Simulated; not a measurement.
# Calculated records

```
! title: 2H-TiCl2 monolayer in a perpendicular field
! method: plane-wave DFT, PBE-D3(BJ), built-in PAW (and 9 further levels or steps)
! program: unnamed code
! settings of one run: cutoff 420 eV, 18×18×1 k-mesh, smearing width 0.05 eV, 1 layers, stack 2H-TiCl2 monolayer
! cost: 17 runs, 1.7 min in all on 2 threads of Intel Xeon 6975P-C (Granite Rapids), shared host (the runs of this entry)
! notes: The program’s warnings: xc potential rough in thin density. Across the functionals the thickness runs from 4.56 to 4.66 Å; those runs use a coarser k-mesh, so they are to be compared with each other. Semilocal functionals give gaps that are too small, and excitons are not included.
! gap without field: 0.917 eV
! ionisation energy, upper face: 4.21 eV
! electron affinity, upper face: 3.29 eV
! equivalent conductor thickness, atoms held: 4.65 Å
! equivalent conductor thickness, LDA: 4.66 Å
! equivalent conductor thickness, PBE: 4.65 Å
! equivalent conductor thickness, r2SCAN: 4.57 Å
! equivalent conductor thickness, HSE06: 4.56 Å
CELL_PARAMETERS angstrom
3.23842 0.00000 0.00000
-1.61921 2.80455 0.00000
0.00000 0.00000 21.17153
ATOMIC_POSITIONS crystal
Cl 0.33333 0.66667 0.42510
Ti 0.00000 0.00000 0.50000
Cl 0.33333 0.66667 0.57490
```

[Logs are printed without paths, hosts, clocks, repeated set-up lines and the standing remarks that a program may print on its own settings, such as how far it seeks lower states.]

[Hosts, paths, dates, database ids (printed as entryN), source tags and the programs' standing remarks are cut or masked in the printed files.]

[Maps of the electrostatic potential energy from the program leave out the sawtooth potential of an applied field or a dipole correction, so their vacuum need not be flat; planar profiles and work functions include it.]
